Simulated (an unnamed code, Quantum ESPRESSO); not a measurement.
# Complex bands of BaO, rock salt type, lattice constant set to 5.69 Å, part 3 of 3

Wanted: the complex band structure of BaO, rock salt type, lattice constant set to 5.69 Å, as for a tunnel barrier.

Quantum ESPRESSO 7.5; plane-wave DFT, LDA, PseudoDojo norm-conserving pseudopotentials; cross-check by the unnamed code with PAW datasets.

So far. Step 2 (Ground state): The run needed 15 iterations to bring the estimated error under 1e-09 Ry.

### Step 4. Complex bands with pwcond.x

Level of this step: complex band structure by pwcond; plane-wave DFT, LDA, PseudoDojo norm-conserving pseudopotentials (Quantum ESPRESSO).

File cbs.w.in:

```
&inputcond
  outdir = './out'
  prefixl = 'scf'
  band_file = 'cbs.w'
  ikind = 0
  ewind = 4.0
  epsproj = 1e-05
  nz1 = 1
  energy0 = 7.44
  denergy = -0.24
/
4
  0.00000000 0.00000000 1.00000000
  0.50000000 0.00000000 1.00000000
  0.50000000 0.50000000 1.00000000
  0.25000000 0.00000000 1.00000000
40
```

Command:

```console
OMP_NUM_THREADS=1 mpirun -n 2 pwcond.x -in cbs.w.in > cbs.w.out
```

Numbers of over 12 decimals in the logs are rounded to 6 here.

Log:

```text
[banner, memory and clock lines left out]
Program PWCOND v.7.5 starts
[citation notice left out]

[...]
./out/scf.save/

     IMPORTANT: XC functional enforced from input :
     Exchange-correlation= PW
                           (   1   4   0   0   0   0   0)
     Any further DFT definition will be discarded
     Please, verify this is what you really want

     Check: negative core charge=   -0.000002
     Reading collected, re-writing distributed wavefunctions

===== INPUT FILE containing the left lead =====

     GEOMETRY:

     lattice parameter (alat)  =       7.6032  a.u.
     the volume                =     621.5891 (a.u.)^3
     the cross section         =      57.8086 (a.u.)^2
     l of the unit cell        =       1.4142 (alat)
     number of atoms/cell      =            4
     number of atomic types    =            2

     crystal axes: (cart. coord. in units of alat)
               a(1) = (  1.0000  0.0000  0.0000 )
               a(2) = (  0.0000  1.0000  0.0000 )
               a(3) = (  0.0000  0.0000  1.4142 )

   Cartesian axes

     site n.     atom                  positions (alat units)
          1        Ba     tau(  1)=(  0.0000  0.0000  1.4142  )
          2        O      tau(  2)=(  0.5000  0.5000  1.4142  )
          3        Ba     tau(  3)=(  0.5000  0.5000  0.7071  )
          4        O      tau(  4)=(  0.0000  0.0000  0.7071  )

     nr1s                      =           45
     nr2s                      =           45
     nr3s                      =           60
     nr1sx                     =           45
     nr2sx                     =           45
     nr3sx                     =           60
     nr1                       =           45
     nr2                       =           45
     nr3                       =           60
     nr1x                      =           45
     nr2x                      =           45
     nr3x                      =           60

 _______________________________
  Radii of nonlocal spheres:

     type       ibeta     ang. mom.          radius (alat units)
       Ba         1         0                    0.2775
       Ba         2         0                    0.2815
       Ba         3         1                    0.2499
       Ba         4         1                    0.2538
       Ba         5         2                    0.2841
       Ba         6         2                    0.2880
       O          1         0                    0.1762
       O          2         0                    0.1776
       O          3         1                    0.1894
       O          4         1                    0.1907
       O          5         2                    0.1789
----- General information -----

----- Complex band structure calculation -----

     nrx                       =           45
     nry                       =           45
     nz1                       =            1

     energy0               =         7.4E+00
     denergy               =        -2.4E-01
     nenergy               =         40
     ecut2d                =         7.2E+01
     ewind                 =         4.0E+00
     epsproj               =         1.0E-05

     number of k_|| points=    4
                       cryst. coord.
        k(    1) = (   0.0000000   0.0000000), wk =   0.2500000
        k(    2) = (   0.5000000   0.0000000), wk =   0.2500000
        k(    3) = (   0.5000000   0.5000000), wk =   0.2500000
        k(    4) = (   0.2500000   0.0000000), wk =   0.2500000
----- Information about left lead -----

     nocros                   =           31
     noins                    =           31
     norb                     =           93
     norbf                    =           93
     nrz                      =           60

      iorb      type   ibeta   ang. mom.   m       position (alat)
        1        1       1        0        1   taunew(   1)=(  0.0000  0.0000  0.0000)
        2        1       2        0        1   taunew(   2)=(  0.0000  0.0000  0.0000)
[...]
93        2       5        2        5   taunew(  93)=(  0.5000  0.5000  1.4142)
 ngper, shell number =          333          46
 ngper, n2d =          333         108
---  E-Ef =    7.4400000  k =    0.0000000   0.0000000
---  ie =          1  ik =          1
 Nchannels of the left tip =            4
 Right moving states:
   k1(2pi/a)   k2(2pi/a)   E-Ef (eV)
   0.2340821  -0.0000000   7.4400000
  -0.3945728   0.0000000   7.4400000
  -0.3945728   0.0000000   7.4400000
   0.4620341   0.0000000   7.4400000
 Left moving states:
   k1(2pi/a)   k2(2pi/a)   E-Ef (eV)
  -0.2340821   0.0000000   7.4400000
   0.3945728  -0.0000000   7.4400000
   0.3945728  -0.0000000   7.4400000
  -0.4620341   0.0000000   7.4400000

---  E-Ef =    7.2000000  k =    0.0000000   0.0000000
---  ie =          2  ik =          1
 Nchannels of the left tip =            4
 Right moving states:
   k1(2pi/a)   k2(2pi/a)   E-Ef (eV)
   0.1816979   0.0000000   7.2000000
   0.3601614   0.0000000   7.2000000
  -0.4285427   0.0000000   7.2000000
  -0.4285427   0.0000000   7.2000000
 Left moving states:
   k1(2pi/a)   k2(2pi/a)   E-Ef (eV)
  -0.1816979   0.0000000   7.2000000
  -0.3601614   0.0000000   7.2000000
   0.4285427  -0.0000000   7.2000000
   0.4285427  -0.0000000   7.2000000
[... further energies and points left out ...]
---  E-Ef =   -1.6800000  k =    0.2500000   0.0000000
---  ie =         39  ik =          4
 Nchannels of the left tip =            0
 Right moving states:
   k1(2pi/a)   k2(2pi/a)   E-Ef (eV)
 Left moving states:
   k1(2pi/a)   k2(2pi/a)   E-Ef (eV)

---  E-Ef =   -1.9200000  k =    0.2500000   0.0000000
---  ie =         40  ik =          4
 Nchannels of the left tip =            0
 Right moving states:
   k1(2pi/a)   k2(2pi/a)   E-Ef (eV)
 Left moving states:
   k1(2pi/a)   k2(2pi/a)   E-Ef (eV)

[...]
```

The run finished, but its numbers are not taken as the system's. The fault: channel counts that the second code doesn't bear out, a failure of the reduced basis or of the integration along z.

### Step 5. Cross-check with the unnamed code

As a check, the same structure is run in the unnamed code.

Level of this step: plane-wave DFT, LDA, unnamed-code PAW (unnamed code).

File input.yaml:

```yaml
crystal:
  lattice:
    - [4.023437585, 0.0, 0.0]
    - [0.0, 4.023437585, 0.0]
    - [0.0, 0.0, 5.69]
  atoms:
    - { symbol: Ba, position: [0.0, 0.0, 0.0] }
    - { symbol: O, position: [0.5, 0.5, 0.0] }
    - { symbol: Ba, position: [0.5, 0.5, 0.5] }
    - { symbol: O, position: [0.0, 0.0, 0.5] }
kpoints:
  mp_grid: { grid: [6, 6, 6] }
hamiltonian:
  xc: lda
scf:
  occupations: { method: fixed }
  convergence: { dr2_threshold: 1.0e-09 }
output:
  transmission:
    leads: [[0, 0]]
    kpoints: [[0, 0], [0.5, 0], [0.5, 0.5], [0.25, 0]]
    e_range: [-1.92, 7.44]
    de: 0.24
```

Command:

```console
dft run input.yaml --threads 2 --pin off --max-ram 4096MiB --backend cpu --events-out ev --progress --plain --runs-dir out
```

Log:

```text
Engine: dft, x86_64-unknown-linux-gnu
Pseudopotentials: kind: paw
Pseudopotential: Ba, paw, valence charge 10, recommended cutoff 420 eV (normal), Ba.paw
Pseudopotential: O, paw, valence charge 6, recommended cutoff 420 eV (normal), O.paw
Functional definition: SPW92
  exchange = slater_x
  correlation = pw_c
Crystal: 4 atoms, lattice volume = 92.110 Å³
Basis set: ecut = 420 eV, 1827 PW (Γ)
Bands: 20, of which v1, the nominal top of the filled ones, is band 16 counted from 1 (15 counted from 0)
Symmetry: 32 space group operations
Space group: Fm-3m (ITA 225), of the structure as read, at distance tolerance 4.5e-5 Å
k-points: 40 of 216
Non-local potential: Ba, projectors of the file, l = 0: 3, l = 1: 2, l = 2: 2, l = 3: 2
Non-local potential: O, projectors of the file, l = 0: 2, l = 1: 2, l = 2: 1
PAW form: soft (Blöchl's): semilocal exchange-correlation on the pseudo side does not see the compensation charge
PAW frozen core: Ba, regenerated for the run's functional, and the local potential with it (the file was generated under x = pbe(κ = 0.804, μ = 0.219515), c = pbe(β = 0.066725))
PAW frozen core: O, regenerated for the run's functional, and the local potential with it (the file was generated under x = pbe(κ = 0.804, μ = 0.219515), c = pbe(β = 0.066725))
PAW one-centre angular grid: Ba, 194 points (default); XC on 64 Gauss nodes
PAW one-centre angular grid: O, 110 points (default); XC on 64 Gauss nodes
Initial density: superposition of atomic densities (neutral atoms: chi_scale 0, normalization atom), corrected by the library's trained network
Initial wavefunctions: pseudopotential atomic-orbital guess
Functional: x = slater, c = lda
SCF iter   1: F=—  HF=-12674.887193 eV  |F-HF|=—  |Δ(HF+E_count)|=         —  Δρ=1.52e-2  dr2=2.39e-1  ethr=1.77e-3  ⟨swp⟩=5.0  Hψ=3593  notcnv=0  defer=74
preconditioner: auto → Resta (q_TF=auto, 2.288 Å⁻¹)  ε∞=4.1  [insulator: Δε(μ)=1.893 eV  Ē_g=11.565 eV  n_scr=20 (ndim 8)  ℏωp=20.5 eV  f_vac=0.000  ε∞_Penn≈4.1]
SCF iter   2: F=—  HF=-12674.852715 eV  |F-HF|=—  |Δ(HF+E_count)|=   3.45e-2  Δρ=9.97e-3  dr2=6.34e-2  ethr=7.47e-4  ⟨swp⟩=2.3  Hψ=1712  notcnv=0  defer=75
SCF iter   3: F=—  HF=-12674.839498 eV  |F-HF|=—  |Δ(HF+E_count)|=   1.32e-2  Δρ=1.88e-3  dr2=2.15e-3  ethr=1.98e-4  ⟨swp⟩=2.1  Hψ=1236  notcnv=0  defer=70
SCF iter   4: F=—  HF=-12674.838915 eV  |F-HF|=—  |Δ(HF+E_count)|=   5.83e-4  Δρ=2.01e-4  dr2=3.49e-5  ethr=6.73e-6  ⟨swp⟩=2.7  Hψ=1262  notcnv=0  defer=74
SCF iter   5: F=—  HF=-12674.838917 eV  |F-HF|=—  |Δ(HF+E_count)|=   1.80e-6  Δρ=4.87e-5  dr2=2.12e-6  ethr=1.09e-7  ⟨swp⟩=2.0  Hψ=1332  notcnv=0  defer=50
SCF iter   6: F=—  HF=-12674.838919 eV  |F-HF|=—  |Δ(HF+E_count)|=   1.69e-6  Δρ=6.05e-6  dr2=2.41e-8  ethr=6.64e-9  ⟨swp⟩=2.3  Hψ=1174  notcnv=0  defer=11
SCF iter   7: F=-12674.838919 eV  HF=-12674.838919 eV  |F-HF|=8.00e-11  |Δ(HF+E_count)|=   2.83e-8  Δρ=7.95e-7  dr2=5.26e-10  ethr=3.13e-12  ⟨swp⟩=5.5  Hψ=3436  notcnv=0
SCF 1 converged in 7 iterations: F = -12674.838919 eV  dr2 = 5.26e-10
  greatest PAW one-centre occupation: 0.956 electrons in one spin orbital (limit 2), on the Ba atom at site 2 (counted from 0), in its partial waves of l = 0
transmission: 8 of 32 steps passed
transmission: 16 of 32 steps passed
transmission: 24 of 32 steps passed
transmission: 32 of 32 steps passed
SCF converged after 7 iterations
Free energy (F): -12674.838919 eV
Harris-Foulkes:  -12674.838919 eV  (|F-HF|=8.00e-11)
Internal energy: -12674.838919 eV  (E = F + TS)
E sigma→0 (E₀):  -12674.838919 eV
Fermi energy:    7.134439 eV
--- Per-component energies (eV) ---
  E_band       = -70.528295
  E_kinetic    = 681.157541
  E_local      = -1196.095842  (includes V_loc(G=0)·N_el)
  E_nonlocal   = 219.309859
  E_hartree    = 416.755112
  E_xc         = -479.898271
  E_vxc        = -459.587817  (∫ρ·V_xc dr)
  E_paw        = -10407.905711  (= ΣΔE_a)
  E_vpaw       = -148.827563  (= ΣTr[D̂ρ^β])
  E_aug_tail   = 0.004808  (compensation charges beyond the density's cutoff)
  E_ewald      = -1908.925289
  E_core_change = 0.758874  (= ΣΔE_core)
  E_smearing   = -0.000000  (= −TS)
  E_closure    = 0.000000  (closes the sum)
  Σ components = -12674.838919   (vs F -12674.838919, Δ=0.00e0)
--- Band table (eV; the first three rows and the last of 40) ---
  k-point 0: bands = [... 12 lower, 6.8870, 7.0305, 7.0305, 7.1344, 9.2854, 10.1738, 11.8462, 11.8462]
  k-point 1: bands = [... 12 lower, 6.8754, 6.8824, 7.0054, 7.0054, 9.3892, 10.5240, 11.4985, 12.0928]
  k-point 2: bands = [... 12 lower, 6.8648, 6.8648, 6.9449, 6.9449, 9.6961, 10.8295, 11.1845, 12.4562]
  k-point 39: bands = [... 12 lower, 6.9754, 6.9754, 6.9754, 6.9754, 11.5831, 11.5831, 11.5831, 11.5831]
--- Transmission ---
  basis      : 145 plane waves across, 8 finite elements along
  points     : 4, as listed
  energies   : 40 from -1.920000 to 7.440000 eV about the Fermi level, 0.240000 eV apart; the leads are filled to 1.075492 eV, and channels, transmission and decay are at 0.960000 eV
  crystal 0  : Ba2O2, at the sites [0, 0], period 5.6900 Å: whole cells are its period
    offset         : up to 0.0000 Å between an atom of the period and one for which it stands
    channels       : 0.000000e0 a spin
    conductance    : none, the energies end too early or step too widely for 300 K: set another output.transmission.e_range or a lower de, or, where they end at an eighth of basis.ecutwfc, a higher one
    slowest decay  : 0.2328 /Å at (0.0000, 0.0000)
```

Wall time 15 s (2 threads); peak memory 0.53 GiB.

Read from the output:

```
free energy                                      : -12674.8389 eV
gap by band count                                : 2.151 eV
symmetry operations                              : 32
slowest decay at the grid energy nearest mid-gap : 0.2328 Å⁻¹
peak of the smallest κ at the zone centre        : 0.2399 Å⁻¹
peak of the smallest κ at (1/2, 0)               : 0.3529 Å⁻¹
peak of the smallest κ at (1/2, 1/2)             : 0.2893 Å⁻¹
peak of the smallest κ at (1/4, 0)               : 0.2866 Å⁻¹
valence top, on the run's zero                   : 7.134 eV
```

K across = (0, 0) in the cell's reciprocal vectors; values within 0.0025 1/Å of each other count once, columns are sorted by size at each energy, a dash where no further value was kept. Table of Im kz of the slowest decaying states by energy, zero at the highest filled level of the SCF mesh:

| energy (eV) | decay 1 (Å⁻¹) | decay 2 (Å⁻¹) | decay 3 (Å⁻¹) |
| --- | --- | --- | --- |
| -1.92 | 0.295 | 0.851 | 1.11 |
| -1.44 | 0.189 | 0.773 | 1.05 |
| -0.96 | 0.663 | 0.976 | 1.32 |
| -0.48 | 0.455 | 0.901 | 1.26 |
| -0.24 | 0.0279 | 0.140 | 0.86 |
| 0.00 | 0.0112 | 0.136 | 0.330 |
| 0.24 | 0.164 | 0.178 | 0.503 |
| 0.72 | 0.222 | 0.264 | 0.545 |
| 1.20 | 0.239 | 0.318 | 0.549 |
| 1.68 | 0.237 | 0.353 | 0.389 |
| 2.16 | 0.216 | 0.375 | 0.511 |
| 2.64 | 0.163 | 0.388 | 0.475 |
| 2.88 | 0.109 | 0.392 | 0.453 |
| 3.36 | 0.393 | 0.400 | 0.676 |
| 3.84 | 0.329 | 0.387 | 0.592 |
| 4.32 | 0.225 | 0.371 | 0.514 |
| 4.80 | 0.0835 | 0.343 | 0.446 |
| 5.28 | 0.187 | 0.288 | 0.383 |
| 5.76 | 0.149 | 0.220 | 0.318 |
| 6.00 | 0.215 | 0.224 | 0.281 |
| 6.48 | 0.186 | 0.212 | 0.257 |
| 6.96 | 0.169 | 0.257 | 0.908 |
| 7.44 | 0.0174 | 0.221 | 0.905 |

K across = (0, 0) in the cell's reciprocal vectors. Re kz of states that move upwards against energy, zero at the highest filled level of the SCF mesh:

| energy (eV) | channel 1 (Å⁻¹) | channel 2 (Å⁻¹) | channel 3 (Å⁻¹) | channel 4 (Å⁻¹) |
| --- | --- | --- | --- | --- |
| -1.92 | - | - | - | - |
| -1.44 | - | - | - | - |
| -0.96 | -0.443 | -0.327 | - | - |
| -0.48 | -0.266 | -0.150 | - | - |
| 0.00 | - | - | - | - |
| 0.48 | - | - | - | - |
| 0.96 | - | - | - | - |
| 1.44 | - | - | - | - |
| 1.92 | - | - | - | - |
| 2.40 | 0.286 | - | - | - |
| 2.88 | 0.494 | - | - | - |
| 3.12 | -0.532 | 0.0826 | - | - |
| 3.60 | -0.394 | 0.245 | - | - |
| 4.08 | -0.265 | 0.376 | - | - |
| 4.56 | -0.116 | 0.507 | - | - |
| 5.04 | -0.460 | 0.213 | 0.213 | - |
| 5.52 | -0.284 | 0.342 | 0.342 | - |
| 6.00 | 0.441 | 0.441 | - | - |
| 6.48 | 0.529 | 0.529 | - | - |
| 6.96 | -0.493 | -0.493 | 0.116 | 0.242 |
| 7.44 | -0.413 | -0.413 | 0.264 | 0.538 |

K across = (1/2, 0) in the cell's reciprocal vectors; values within 0.0025 1/Å of each other count once, columns are sorted by size at each energy, a dash where no further value was kept. Im kz of the slowest decaying states against energy, zero at the highest filled level of the SCF mesh:

| energy (eV) | decay 1 (Å⁻¹) | decay 2 (Å⁻¹) | decay 3 (Å⁻¹) |
| --- | --- | --- | --- |
| -1.92 | 0.177 | 0.514 | 0.649 |
| -1.68 | 0.416 | 0.576 | - |
| -1.20 | 0.0990 | 0.220 | 0.304 |
| -0.96 | 0.297 | 0.413 | - |
| -0.72 | 0.459 | 0.472 | - |
| -0.24 | 0.0797 | 0.535 | 0.576 |
| 0.00 | 0.169 | 0.551 | 0.605 |
| 0.24 | 0.216 | 0.562 | 0.625 |
| 0.72 | 0.273 | 0.571 | 0.650 |
| 0.96 | 0.292 | 0.571 | 0.656 |
| 1.20 | 0.306 | 0.568 | 0.659 |
| 1.68 | 0.327 | 0.555 | 0.659 |
| 1.92 | 0.334 | 0.545 | 0.656 |
| 2.16 | 0.339 | 0.533 | 0.651 |
| 2.64 | 0.344 | 0.501 | 0.637 |
| 2.88 | 0.345 | 0.481 | 0.627 |
| 3.36 | 0.345 | 0.426 | 0.603 |
| 3.60 | 0.353 | 0.380 | 0.588 |
| 3.84 | 0.343 | 0.572 | 1.01 |
| 4.32 | 0.264 | 0.533 | 0.891 |
| 4.56 | 0.233 | 0.510 | 0.817 |
| 4.80 | 0.110 | 0.223 | 0.484 |
| 5.28 | 0.120 | 0.419 | 0.488 |
| 5.52 | 0.378 | 0.399 | 0.636 |
| 5.76 | 0.326 | 0.337 | 0.687 |
| 6.24 | 0.140 | 0.243 | 0.730 |
| 6.48 | 0.192 | 0.735 | 1.45 |
| 6.72 | 0.122 | 0.732 | 1.41 |
| 7.20 | 0.187 | 0.708 | 1.33 |
| 7.44 | 0.245 | 0.687 | 1.28 |

K across = (1/2, 1/2) in the cell's reciprocal vectors; values within 0.0025 1/Å of each other count once, columns are sorted by size at each energy, a dash where no further value was kept. Im kz of the slowest decaying states against energy, zero at the highest filled level of the SCF mesh:

| energy (eV) | decay 1 (Å⁻¹) | decay 2 (Å⁻¹) | decay 3 (Å⁻¹) |
| --- | --- | --- | --- |
| -1.92 | 0.311 | 0.807 | - |
| -1.44 | 0.214 | 0.728 | - |
| -0.96 | 0.621 | - | - |
| -0.48 | 0.444 | - | - |
| -0.24 | 0.228 | - | - |
| 0.00 | 0.0304 | 0.106 | 0.227 |
| 0.24 | 0.183 | 0.309 | 0.456 |
| 0.72 | 0.259 | 0.326 | 0.671 |
| 1.20 | 0.289 | 0.301 | 0.778 |
| 1.68 | 0.214 | 0.327 | 0.849 |
| 2.16 | 0.341 | 0.900 | - |
| 2.64 | 0.347 | 0.939 | - |
| 2.88 | 0.347 | 0.956 | 1.48 |
| 3.36 | 0.342 | 0.986 | 1.42 |
| 3.84 | 0.328 | 1.01 | 1.35 |
| 4.32 | 0.305 | 1.04 | 1.28 |
| 4.80 | 0.266 | 1.09 | 1.21 |
| 5.28 | 0.197 | 1.13 | 1.14 |
| 5.76 | 1.04 | 1.11 | - |
| 6.00 | 0.994 | 1.10 | 1.49 |
| 6.48 | 0.890 | 1.06 | 1.43 |
| 6.96 | 0.257 | 0.770 | 1.02 |
| 7.44 | 0.369 | 0.629 | 0.974 |

K across = (1/4, 0) in the cell's reciprocal vectors; values within 0.0025 1/Å of each other count once, columns are sorted by size at each energy, a dash where no further value was kept. Im kz of the slowest decaying states against energy, zero at the highest filled level of the SCF mesh:

| energy (eV) | decay 1 (Å⁻¹) | decay 2 (Å⁻¹) | decay 3 (Å⁻¹) |
| --- | --- | --- | --- |
| -1.92 | 0.261 | 0.674 | 0.752 |
| -1.68 | 0.205 | 0.616 | 0.703 |
| -1.20 | 0.429 | 0.563 | 1.23 |
| -0.96 | 0.103 | 0.203 | 0.438 |
| -0.72 | 0.207 | 0.370 | 1.17 |
| -0.24 | 0.0769 | 0.468 | 0.494 |
| 0.00 | 0.114 | 0.161 | 0.518 |
| 0.24 | 0.191 | 0.203 | 0.531 |
| 0.72 | 0.250 | 0.271 | 0.540 |
| 0.96 | 0.265 | 0.297 | 0.539 |
| 1.20 | 0.275 | 0.318 | 0.534 |
| 1.68 | 0.285 | 0.349 | 0.515 |
| 1.92 | 0.287 | 0.360 | 0.502 |
| 2.16 | 0.286 | 0.369 | 0.487 |
| 2.64 | 0.276 | 0.380 | 0.447 |
| 2.88 | 0.268 | 0.380 | 0.421 |
| 3.36 | 0.144 | 0.243 | 0.354 |
| 3.60 | 0.226 | 0.304 | 0.391 |
| 3.84 | 0.220 | 0.388 | 0.403 |
| 4.32 | 0.0318 | 0.329 | 0.379 |
| 4.56 | 0.177 | 0.280 | 0.371 |
| 4.80 | 0.209 | 0.217 | 0.362 |
| 5.28 | 0.168 | 0.336 | 0.607 |
| 5.52 | 0.0864 | 0.318 | 0.562 |
| 5.76 | 0.0531 | 0.296 | 0.498 |
| 6.24 | 0.185 | 0.302 | 0.332 |
| 6.48 | 0.142 | 0.323 | 0.468 |
| 6.72 | 0.307 | 0.506 | 0.685 |
| 7.20 | 0.214 | 0.282 | 0.529 |
| 7.44 | 0.0479 | 0.106 | 0.301 |

### Step 6. By hand

T falls as exp(−2κd). With κ = 0.229 1/Å, 10 Å of barrier pass exp(−2 × 0.229 × 10) = 0.010 of that channel, interfaces aside.

### Step 7. Results

```json
{
  "gap on the SCF mesh": "2.13 eV",
  "smallest κ at mid-gap among the four k points, at the zone centre": "0.229 Å⁻¹",
  "peak of the smallest κ in the stop band at the zone centre": "0.234 Å⁻¹",
  "peak of the smallest κ in the stop band at (1/2, 0)": "0.350 Å⁻¹",
  "peak of the smallest κ in the stop band at (1/2, 1/2)": "0.278 Å⁻¹",
  "peak of the smallest κ in the stop band at (1/4, 0)": "0.282 Å⁻¹",
  "energy of the peak at the zone centre, over the highest filled level": "1.44 eV",
  "peak at the zone centre by the unnamed code": "0.240 Å⁻¹"
}
```

In words: With a gap of 2.13 eV on the mesh, the smallest κ at mid-gap among the four k points, at the zone centre is 0.229 Å⁻¹ (LDA, PseudoDojo norm-conserving). For a barrier with the Fermi level at mid-gap the slowest state found, at the zone centre, loses a factor of ten in probability every 5.0 Å or so. Stop bands away from the zone centre are mostly wider than the gap, so their peaks can lie above the conduction bottom. At the zone centre pwcond's peak is 0.234 and the unnamed code's 0.240 1/Å, 2 % apart. The cell is the a/√2 one, turned by 45°, with two primitive cells, so X along [001] folds onto kz = 0. A semilocal gap is too small, often by a third to a half and by more in narrow-gap crystals, so real barriers decay faster. Spin-orbit coupling is left out; depending on the atoms that carry the levels of interest, it can split and shift them by tens to hundreds of meV.

[Logs are printed without paths, hosts, clocks, repeated set-up lines and the standing remarks that a program may print on its own settings, such as how far it seeks lower states.]

[Hosts, paths, dates, database ids (printed as entryN), source tags and the programs' standing remarks are cut or masked in the printed files.]

[Maps of the electrostatic potential energy from the unnamed code leave out the sawtooth potential of an applied field or a dipole correction, so their vacuum need not be flat; planar profiles and work functions include it.]
